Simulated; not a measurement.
## Dielectric response of KCaF3 (001), KF faces films

Wanted: ε of perovskite KCaF3 (001), KF faces by finite fields on slabs, and the band edges against the vacuum where run.

Program: an electronic-structure code. Level of theory: plane-wave DFT, PBE, built-in PAW, in the first sound run; inputs show where later runs differ. Results are calculated unless marked as measured.

### Step 1. Starting point

The cell holds 12 atoms: 3 K, 7 F and 2 Ca. Cell: a = 4.380 Å, b = 4.380 Å, c = 26.760 Å, α = 90.0°, β = 90.0°, γ = 90.0°. It derives from KCaF3 (perovskite KCaF3). Vacuum lies along c.

### Step 2. Relaxation, 12 atoms, units 2

The structure is relaxed first, because levels and dipoles at a surface follow the positions of the outer atoms.

The input, input.yaml:

```yaml
crystal:
  lattice:
    - [4.38, 0.0, 0.0]
    - [0.0, 4.38, 0.0]
    - [0.0, 0.0, 26.76]
  atoms:
    - { symbol: K, position: [0.0, 0.0, 0.33632287] }
    - { symbol: F, position: [0.5, 0.5, 0.33632287] }
    - { symbol: Ca, position: [0.5, 0.5, 0.418161435] }
    - { symbol: F, position: [0.0, 0.5, 0.418161435] }
    - { symbol: F, position: [0.5, 0.0, 0.418161435] }
    - { symbol: K, position: [0.0, 0.0, 0.5] }
    - { symbol: F, position: [0.5, 0.5, 0.5] }
    - { symbol: Ca, position: [0.5, 0.5, 0.581838565] }
    - { symbol: F, position: [0.0, 0.5, 0.581838565] }
    - { symbol: F, position: [0.5, 0.0, 0.581838565] }
    - { symbol: K, position: [0.0, 0.0, 0.66367713] }
    - { symbol: F, position: [0.5, 0.5, 0.66367713] }
kpoints:
  mp_grid: { grid: [6, 6, 1] }
hamiltonian:
  xc: pbe
scf:
  occupations: { method: fixed }
  convergence: { dr2_threshold: 1.0e-09 }
efield:
  axis: 3
  dipole_correction: true
  ramp_position: 0.97
  ramp_width: 0.06
relax:
  f_tol: 0.003
  max_steps: 100
output:
  eigenvalues: true
  write_potential: true
  write_density: true
  volumetric_format: npy
```

Started as:

```
$ dft run input.yaml --threads 4 --pin off --max-ram 12288MiB --backend cpu --events-out ev --progress --plain --runs-dir out
```

Numbers of over 12 decimals in the logs are rounded to 6 here.

The log of the run:

```text
Engine: dft, aarch64-unknown-linux-gnu
Pseudopotentials: kind: paw
Pseudopotential: K, paw, valence charge 9, recommended cutoff 420 eV (normal), K.paw
Pseudopotential: F, paw, valence charge 7, recommended cutoff 420 eV (normal), F.paw
Pseudopotential: Ca, paw, valence charge 10, recommended cutoff 420 eV (normal), Ca.paw
Functional definition: PBE
  parameter kappa = 0.804
  parameter beta = 0.066725
  exchange = pbe_x(kappa = kappa, mu = beta*pi^2/3)
  correlation = pbe_c(beta = beta)
Crystal: 12 atoms, lattice volume = 513.375 Å³
Basis set: ecut = 420 eV, 10097 PW (Γ), exchange–correlation on 60×60×360 points (8 copies of the dense FFT grid, shifted against one another)
Bands: 60, of which v1, the nominal top of the filled ones, is band 48 counted from 1 (47 counted from 0)
Symmetry: 8 space group operations
k-points: 10 of 36
Non-local potential: K, projectors of the file, l = 0: 3, l = 1: 2, l = 2: 2
Non-local potential: F, projectors of the file, l = 0: 2, l = 1: 2, l = 2: 1
Non-local potential: Ca, projectors of the file, l = 0: 3, l = 1: 2, l = 2: 2
PAW form: soft (Blöchl's): semilocal exchange-correlation on the pseudo side does not see the compensation charge
PAW one-centre angular grid: K, 110 points (default); XC on 64 Gauss nodes
PAW one-centre angular grid: F, 110 points (default); XC on 64 Gauss nodes
PAW one-centre angular grid: Ca, 110 points (default); XC on 64 Gauss nodes
Initial density: superposition of atomic densities (neutral atoms: chi_scale 0, normalization atom), corrected by the library's trained network
Initial wavefunctions: pseudopotential atomic-orbital guess
Functional: x = pbe(κ = 0.804, μ = 0.219515), c = pbe(β = 0.066725)
SCF iter   1: F=—  HF=-13925.073376 eV  |F-HF|=—  |Δ(HF+E_count)|=         —  Δρ=4.72e-4  dr2=2.14e-3  ethr=1.77e-3  p=0.000 e·Å  D=7.78e-14 V/Å  ΔV_dip=-0.00 eV  dr2_dipole=1.70e-9  V_vac-E_F(+/−)=6.01/6.01 eV  ⟨swp⟩=4.9  Hψ=1940  notcnv=0  defer=82
efield: sawtooth ramp at fractional position 0.9700 (set: `efield.ramp_position`, or a place that a band, a saddle search or an elastic batch's reference lends), width 0.0600; the density the first Hamiltonian is built on has a dipole p = 0.000 e·Å; the dipole correction subtracts the counter field D = 7.78e-14 V/Å, which shifts the + side's vacuum level by -0.00 eV against the − side's; the planar-averaged density in the ramp window peaks in size at 8.4e-6 e/Å³
preconditioner: auto → Resta (q_TF=auto, 2.063 Å⁻¹)  ε∞=1.9  [insulator: Δε(μ)=5.038 eV  Ē_g=16.150 eV  n_scr=80 (ndim 8)  ℏωp=15.2 eV  f_vac=0.582  ε∞_Penn≈1.9  vacuum switching on, ρ_ref=1.9e-2 e/Å³]
SCF iter   2: F=—  HF=-13925.075407 eV  |F-HF|=—  |Δ(HF+E_count)|=   2.03e-3  Δρ=3.18e-4  dr2=5.25e-4  ethr=2.23e-6  p=0.000 e·Å  D=9.99e-6 V/Å  ΔV_dip=-0.00 eV  dr2_dipole=7.37e-10  V_vac-E_F(+/−)=5.94/5.94 eV  ⟨swp⟩=3.1  Hψ=1208  notcnv=0  defer=100
density mixer auto → msr1: gapped (density of states about μ 0.00 of a free-electron gas's, 80 screened modes)
SCF iter   3: F=—  HF=-13925.075799 eV  |F-HF|=—  |Δ(HF+E_count)|=   3.92e-4  Δρ=1.90e-4  dr2=1.60e-4  ethr=5.47e-7  p=0.000 e·Å  D=2.17e-7 V/Å  ΔV_dip=-0.00 eV  dr2_dipole=2.46e-12  V_vac-E_F(+/−)=5.91/5.91 eV  ⟨swp⟩=2.3  Hψ=994  notcnv=0  defer=100
SCF iter   4: F=—  HF=-13925.075868 eV  |F-HF|=—  |Δ(HF+E_count)|=   6.92e-5  Δρ=3.77e-5  dr2=5.09e-6  ethr=1.67e-7  p=-0.000 e·Å  D=-2.25e-6 V/Å  ΔV_dip=0.00 eV  dr2_dipole=4.14e-11  V_vac-E_F(+/−)=5.88/5.88 eV  ⟨swp⟩=2.7  Hψ=962  notcnv=0  defer=100
SCF iter   5: F=—  HF=-13925.075750 eV  |F-HF|=—  |Δ(HF+E_count)|=   1.18e-4  Δρ=1.30e-5  dr2=6.55e-7  ethr=5.30e-9  p=-0.000 e·Å  D=-2.95e-7 V/Å  ΔV_dip=0.00 eV  dr2_dipole=2.77e-13  V_vac-E_F(+/−)=5.88/5.88 eV  ⟨swp⟩=2.0  Hψ=920  notcnv=0  defer=100
SCF iter   6: F=—  HF=-13925.075751 eV  |F-HF|=—  |Δ(HF+E_count)|=   5.79e-7  Δρ=9.29e-6  dr2=2.65e-7  ethr=6.82e-10  p=0.000 e·Å  D=8.07e-8 V/Å  ΔV_dip=-0.00 eV  dr2_dipole=8.11e-14  V_vac-E_F(+/−)=5.88/5.88 eV  ⟨swp⟩=2.0  Hψ=921  notcnv=0  defer=100
SCF iter   7: F=—  HF=-13925.075751 eV  |F-HF|=—  |Δ(HF+E_count)|=   6.87e-8  Δρ=1.61e-6  dr2=9.54e-9  ethr=2.76e-10  p=0.000 e·Å  D=5.02e-8 V/Å  ΔV_dip=-0.00 eV  dr2_dipole=6.31e-15  V_vac-E_F(+/−)=5.88/5.88 eV  ⟨swp⟩=2.0  Hψ=921  notcnv=0  defer=100
iter 8 did not close the SCF: its close was put off until two iterations running show no level that it waits for move by more than its bar (scf_convergence_deferred on its scf_iter line)
SCF iter   8: F=-13925.075751 eV  HF=-13925.075751 eV  |F-HF|=1.02e-9  |Δ(HF+E_count)|=   3.82e-8  Δρ=4.21e-7  dr2=5.21e-10  ethr=1.04e-12  p=0.000 e·Å  D=3.62e-8 V/Å  ΔV_dip=-0.00 eV  dr2_dipole=8.63e-15  V_vac-E_F(+/−)=5.88/5.88 eV  ⟨swp⟩=33.2  Hψ=5560  notcnv=0
iter 9 did not close the SCF: its close was put off until two iterations running show no level that it waits for move by more than its bar (scf_convergence_deferred on its scf_iter line)
SCF iter   9: F=-13925.075751 eV  HF=-13925.075751 eV  |F-HF|=5.09e-11  |Δ(HF+E_count)|=  9.22e-10  Δρ=5.80e-8  dr2=1.22e-11  ethr=1.00e-12  p=-0.000 e·Å  D=-1.19e-8 V/Å  ΔV_dip=0.00 eV  dr2_dipole=2.02e-15  V_vac-E_F(+/−)=5.88/5.88 eV  ⟨swp⟩=7.4  Hψ=3187  notcnv=0
iter 10 did not close the SCF: its close was put off until two iterations running show no level that it waits for move by more than its bar (scf_convergence_deferred on its scf_iter line)
SCF iter  10: F=-13925.075751 eV  HF=-13925.075751 eV  |F-HF|=1.27e-11  |Δ(HF+E_count)|=  5.28e-11  Δρ=5.39e-8  dr2=9.09e-12  ethr=1.00e-12  p=0.000 e·Å  D=2.88e-9 V/Å  ΔV_dip=-0.00 eV  dr2_dipole=5.08e-16  V_vac-E_F(+/−)=5.88/5.88 eV  ⟨swp⟩=5.9  Hψ=2662  notcnv=0
SCF iter  11: F=-13925.075751 eV  HF=-13925.075751 eV  |F-HF|=6.55e-11  |Δ(HF+E_count)|=  1.64e-11  Δρ=8.21e-9  dr2=1.69e-13  ethr=1.00e-12  p=-0.000 e·Å  D=-1.27e-9 V/Å  ΔV_dip=0.00 eV  dr2_dipole=1.46e-17  V_vac-E_F(+/−)=5.88/5.88 eV  ⟨swp⟩=5.0  Hψ=2496  notcnv=0
the search or the solves at the SCF's close seem to have found levels that the self-consistency loop had missed (the run counts 1). By its estimate they hold under 1e-12 electrons; where the run keeps them, the occupations were computed again with them
SCF 1 converged in 11 iterations: F = -13925.075751 eV  dr2 = 1.69e-13
  greatest PAW one-centre occupation: 0.996 electrons in one spin orbital (limit 2), on the Ca atom at site 7 (counted from 0), in its partial waves of l = 0
relax step   1: F+E_penalty+E_count = -13925.07575082 eV  Δ(F+E_penalty+E_count) = +0.000e0 eV  max|allowed force component| = 6.910e-1 eV/Å  Δτ_max = 0.0000 Å  (11 SCF iters, accepted)
[...]
SCF iter   7: F=—  HF=-13925.226370 eV  |F-HF|=—  |Δ(HF+E_count)|=   3.69e-8  Δρ=2.51e-6  dr2=1.16e-8  ethr=1.35e-10  p=-0.000 e·Å  D=-8.44e-9 V/Å  ΔV_dip=0.00 eV  dr2_dipole=1.78e-17  V_vac-E_F(+/−)=6.66/6.66 eV  ⟨swp⟩=2.0  Hψ=907  notcnv=0  defer=86  κ⁻¹=8.3e-6(r=6)
SCF iter   8: F=-13925.226370 eV  HF=-13925.226370 eV  |F-HF|=6.44e-10  |Δ(HF+E_count)|=   1.52e-8  Δρ=5.45e-7  dr2=5.33e-10  ethr=1.04e-12  p=-0.000 e·Å  D=-9.60e-9 V/Å  ΔV_dip=0.00 eV  dr2_dipole=1.72e-17  V_vac-E_F(+/−)=6.66/6.66 eV  ⟨swp⟩=20.6  Hψ=4602  notcnv=0
SCF 3 converged in 8 iterations: F = -13925.226370 eV  dr2 = 5.33e-10
relax step   3: F+E_penalty+E_count = -13925.22637036 eV  Δ(F+E_penalty+E_count) = -1.336e-2 eV  max|allowed force component| = 1.514e-1 eV/Å  Δτ_max = 0.0549 Å  (8 SCF iters, accepted)
[...]
relax step   4: F+E_penalty+E_count = -13925.22945788 eV  Δ(F+E_penalty+E_count) = -3.088e-3 eV  max|allowed force component| = 4.189e-2 eV/Å  Δτ_max = 0.0211 Å  (9 SCF iters, accepted)
[...]
relax step   5: F+E_penalty+E_count = -13925.22999272 eV  Δ(F+E_penalty+E_count) = -5.348e-4 eV  max|allowed force component| = 4.243e-3 eV/Å  Δτ_max = 0.0096 Å  (8 SCF iters, accepted)
SCF iter   1: F=—  HF=-13925.230174 eV  |F-HF|=—  |Δ(HF+E_count)|=         —  Δρ=7.44e-5  dr2=7.49e-5  ethr=3.84e-7  p=-0.000 e·Å  D=-9.55e-9 V/Å  ΔV_dip=0.00 eV  dr2_dipole=1.04e-14  V_vac-E_F(+/−)=6.65/6.65 eV  ⟨swp⟩=2.8  Hψ=1030  notcnv=0  defer=100
efield: sawtooth ramp at fractional position 0.9700 (set: `efield.ramp_position`, or a place that a band, a saddle search or an elastic batch's reference lends), width 0.0600; the density the first Hamiltonian is built on has a dipole p = -0.000 e·Å; the dipole correction subtracts the counter field D = -9.55e-9 V/Å, which shifts the + side's vacuum level by +0.00 eV against the − side's; the planar-averaged density in the ramp window peaks in size at 3.8e-7 e/Å³
preconditioner: auto → Resta (q_TF=auto, 2.063 Å⁻¹)  ε∞=1.8  [insulator: Δε(μ)=5.543 eV  Ē_g=16.604 eV  n_scr=80 (ndim 8)  ℏωp=15.2 eV  f_vac=0.584  ε∞_Penn≈1.8  vacuum switching on, ρ_ref=2.0e-2 e/Å³]
SCF iter   2: F=—  HF=-13925.230154 eV  |F-HF|=—  |Δ(HF+E_count)|=   2.01e-5  Δρ=3.02e-5  dr2=9.80e-6  ethr=7.81e-8  p=0.000 e·Å  D=1.55e-8 V/Å  ΔV_dip=-0.00 eV  dr2_dipole=9.12e-16  V_vac-E_F(+/−)=6.65/6.65 eV  ⟨swp⟩=2.0  Hψ=904  notcnv=0  defer=95  κ⁻¹=1.0e0(r=1)
density mixer auto → broyden: gapped, where msr1 would fit the directions that read negative (density of states about μ 0.00 of a free-electron gas's, 80 screened modes)
SCF iter   3: F=—  HF=-13925.230142 eV  |F-HF|=—  |Δ(HF+E_count)|=   1.28e-5  Δρ=1.16e-5  dr2=4.56e-7  ethr=1.02e-8  p=0.000 e·Å  D=2.62e-8 V/Å  ΔV_dip=-0.00 eV  dr2_dipole=2.51e-14  V_vac-E_F(+/−)=6.65/6.65 eV  ⟨swp⟩=2.0  Hψ=726  notcnv=0  defer=78  κ⁻¹=5.9e-2(r=2)
SCF iter   4: F=—  HF=-13925.230015 eV  |F-HF|=—  |Δ(HF+E_count)|=   1.26e-4  Δρ=4.42e-6  dr2=5.68e-8  ethr=4.75e-10  p=-0.000 e·Å  D=-8.72e-9 V/Å  ΔV_dip=0.00 eV  dr2_dipole=6.41e-17  V_vac-E_F(+/−)=6.65/6.65 eV  ⟨swp⟩=2.0  Hψ=917  notcnv=0  defer=73  κ⁻¹=4.4e-3(r=3)
SCF iter   5: F=—  HF=-13925.230015 eV  |F-HF|=—  |Δ(HF+E_count)|=   2.21e-8  Δρ=1.35e-6  dr2=4.26e-9  ethr=5.91e-11  p=-0.000 e·Å  D=-1.06e-8 V/Å  ΔV_dip=0.00 eV  dr2_dipole=6.15e-16  V_vac-E_F(+/−)=6.65/6.65 eV  ⟨swp⟩=2.0  Hψ=887  notcnv=0  defer=73  κ⁻¹=2.1e-4(r=4)
SCF iter   6: F=-13925.230015 eV  HF=-13925.230015 eV  |F-HF|=1.49e-10  |Δ(HF+E_count)|=   3.37e-9  Δρ=3.61e-7  dr2=3.08e-10  ethr=1.04e-12  p=-0.000 e·Å  D=-1.96e-8 V/Å  ΔV_dip=0.00 eV  dr2_dipole=1.61e-15  V_vac-E_F(+/−)=6.65/6.65 eV  ⟨swp⟩=15.2  Hψ=3836  notcnv=0
SCF 6 converged in 6 iterations: F = -13925.230015 eV  dr2 = 3.08e-10
relax step   6: F+E_penalty+E_count = -13925.23001540 eV  Δ(F+E_penalty+E_count) = -2.268e-5 eV  max|allowed force component| = 9.958e-4 eV/Å  Δτ_max = 0.0019 Å  (6 SCF iters, accepted)
WARN: The output density's exchange-correlation potential varies sharply where the density is thin. Do not read a vacuum level from v_tot or v_xc, or from such a field of the output density. On a cell that repeats whose density bears no net charge and no dipole along the vacuum's axis use v_es (v_loc + v_h of the components); under efield.dipole_correction with no amplitude use v_es + v_field, which holds any externa [...]
SCF converged after 6 iterations
Stability not checked: this state was not tested for a lower state beside it, because the mixer in use, unlike msr1, does not test its closes by its own steps (another_mixer; see scf.mixing.algorithm and scf.lower_state_search)
Free energy (F): -13925.230015 eV
Harris-Foulkes:  -13925.230015 eV  (|F-HF|=1.49e-10)
Internal energy: -13925.230015 eV  (E = F + TS)
E sigma→0 (E₀):  -13925.230015 eV
Fermi energy:    -3.155032 eV
Dipole field:    D = 0.000000 V/Å  (p = 0.000000 e·Å, saw-weighted, corrected)
Work function:   Φ+ = 6.6548 eV   Φ− = 6.6549 eV
Levels:          The Fermi level and band energies are counted from a zero that moves with the ramp; work functions are not
--- Per-component energies (eV) ---
  E_band       = -1311.339193
  E_kinetic    = 2771.562970
  E_local      = -79810.012548  (includes V_loc(G=0)·N_el)
  E_nonlocal   = 678.165725
  E_hartree    = 38644.102327
  E_xc         = -1245.784269
  E_vxc        = -1562.069517  (∫ρ·V_xc dr)
  E_paw        = -5465.324504  (= ΣΔE_a)
  E_vpaw       = -677.206108  (= ΣTr[D̂ρ^β])
  E_aug_tail   = 0.014454  (compensation charges beyond the density's cutoff)
  E_efield     = 0.000000  (sawtooth field / dipole correction)
  E_vefield    = 0.000000  (∫n·V_field dr)
  E_ewald      = 30502.045830
  E_smearing   = -0.000000  (= −TS)
  E_closure    = -0.000000  (closes the sum)
  Σ components = -13925.230015   (vs F -13925.230015, Δ=0.00e0)
--- Forces (eV/Å), atoms counted from 1 ---
  atom   1  K      0.00000000     0.00000000     0.00012599
  atom   2  F     -0.00000000     0.00000000     0.00070405
  atom   3  Ca    -0.00000000     0.00000000    -0.00099553
  atom   4  F      0.00000000     0.00000000     0.00002880
  atom   5  F      0.00000000     0.00000000     0.00002880
  atom   6  K      0.00000000     0.00000000     0.00000003
  atom   7  F      0.00000000     0.00000000    -0.00000004
  atom   8  Ca    -0.00000000     0.00000000     0.00099564
  atom   9  F     -0.00000000     0.00000000    -0.00002894
  atom  10  F      0.00000000     0.00000000    -0.00002894
  atom  11  K      0.00000000     0.00000000    -0.00012724
  atom  12  F      0.00000000     0.00000000    -0.00070415
  max |Σ_I F_I| component: 1.53e-6 eV/Å
--- Band table (eV; the first three rows and the last of 10) ---
  k-point 0: bands = [... 44 lower, -3.1627, -3.1627, -3.1555, -3.1555, 2.3822, 2.5034, 3.3631, 3.7632, ... 8 higher]
  k-point 1: bands = [... 44 lower, -3.1892, -3.1801, -3.1726, -3.1550, 2.6652, 2.7544, 3.6358, 3.9932, ... 8 higher]
  k-point 2: bands = [... 44 lower, -3.2246, -3.2144, -3.2064, -3.1759, 3.3952, 3.4402, 4.3811, 4.6556, ... 8 higher]
  k-point 9: bands = [... 44 lower, -3.1829, -3.1829, -3.1700, -3.1700, 5.6065, 5.6956, 5.7970, 5.7970, ... 8 higher]
--- Relaxed structure (6 steps of the walk, 6 accepted, 0 SCFs on fresh bases) ---
  F+E_penalty+E_count = -13925.23001540 eV   max|allowed force component| = 9.958e-4 eV/Å
  atoms:
    - { symbol: K, position: [0, 0.0, 0.340741] }
    - { symbol: F, position: [0.5, 0.5, 0.331619] }
    - { symbol: Ca, position: [0.5, 0.5, 0.414862] }
    - { symbol: F, position: [0, 0.5, 0.416174] }
    - { symbol: F, position: [0.5, 0.0, 0.416174] }
    - { symbol: K, position: [0, 0.0, 0.500000] }
    - { symbol: F, position: [0.5, 0.5, 0.500000] }
    - { symbol: Ca, position: [0.5, 0.5, 0.585138] }
    - { symbol: F, position: [0, 0.5, 0.583826] }
    - { symbol: F, position: [0.5, 0.0, 0.583826] }
    - { symbol: K, position: [0, 0.0, 0.659259] }
    - { symbol: F, position: [0.5, 0.5, 0.668381] }
```

It took 55 s on 4 threads of Arm Neoverse V1, shared host; peak memory 1 GiB; 3.5 min of CPU time.

Relaxation path:

```
step  energy less that of the first step (eV)  largest force component (eV/Å)
   1                                   0.0000                          0.6910
   2                                  -0.1373                          0.3112
   3                                  -0.1506                          0.1514
   4                                  -0.1537                          0.0419
   5                                  -0.1542                          0.0042
   6                                  -0.1543                          0.0010
```

Forces are held to the 8 operations that the run works with; a distortion that breaks them can't arise in this run.

The atoms that moved most (Å):

```
atom     dx     dy      dz  length
  F2  0.000  0.000  -0.126   0.126
 F12  0.000  0.000   0.126   0.126
 K11  0.000  0.000  -0.118   0.118
  K1  0.000  0.000   0.118   0.118
 Ca8  0.000  0.000   0.088   0.088
 Ca3  0.000  0.000  -0.088   0.088
  F9  0.000  0.000   0.053   0.053
 F10  0.000  0.000   0.053   0.053
```

This step gave:

```
gap on the k-mesh             : 5.537 eV
dipole along the normal       : 4.00e-8 e·Å
ionisation energy, upper face : 6.655 eV
electron affinity, upper face : 1.118 eV
```

Running mean over 4.38 Å of the planar mean; the ramp of the sawtooth is left out. The electron's electrostatic potential energy less the highest filled level by z:

```
z (Å)  electron's electrostatic potential energy less the highest filled level (eV)
  3.5                                                                          6.65
  4.0                                                                          6.65
  4.5                                                                          6.65
  5.0                                                                          6.65
  5.5                                                                          6.64
  6.0                                                                          6.56
  6.5                                                                          6.09
  7.0                                                                          5.14
  7.5                                                                          4.44
  8.0                                                                          4.09
  8.5                                                                          3.55
  9.0                                                                          2.22
  9.5                                                                          1.09
 10.0                                                                         0.782
 10.5                                                                         0.661
 11.0                                                                         0.601
 11.5                                                                         0.556
 12.0                                                                         0.601
 12.5                                                                         0.713
 13.0                                                                         0.967
 13.5                                                                          1.08
 14.0                                                                         0.820
 14.5                                                                         0.656
 15.0                                                                         0.557
 15.5                                                                         0.574
 16.0                                                                         0.628
 16.5                                                                         0.711
 17.0                                                                         0.881
 17.5                                                                          1.53
 18.0                                                                          2.92
 18.5                                                                          3.89
 19.0                                                                          4.24
 19.5                                                                          4.71
 20.0                                                                          5.61
 20.5                                                                          6.40
 21.0                                                                          6.62
 21.5                                                                          6.65
 22.0                                                                          6.65
 22.5                                                                          6.65
 23.0                                                                          6.65
 23.5                                                                          6.65
```

The relaxation took 6 steps and lowered the energy by 0.15 eV; the largest force on the free atoms ends at 1.0e-3 eV/Å.

The gap is 5.54 eV, with the valence edge 6.65 eV and the conduction edge 1.12 eV under the upper vacuum level.

(Part 1 of 5 ends here.)

[Logs are printed without paths, hosts, clocks, repeated set-up lines and the standing remarks that a program may print on its own settings, such as how far it seeks lower states.]

[Hosts, paths, dates, database ids (printed as entryN), source tags and the programs' standing remarks are cut or masked in the printed files.]

[Maps of the electrostatic potential energy from the program leave out the sawtooth potential of an applied field or a dipole correction, so their vacuum need not be flat; planar profiles and work functions include it.]
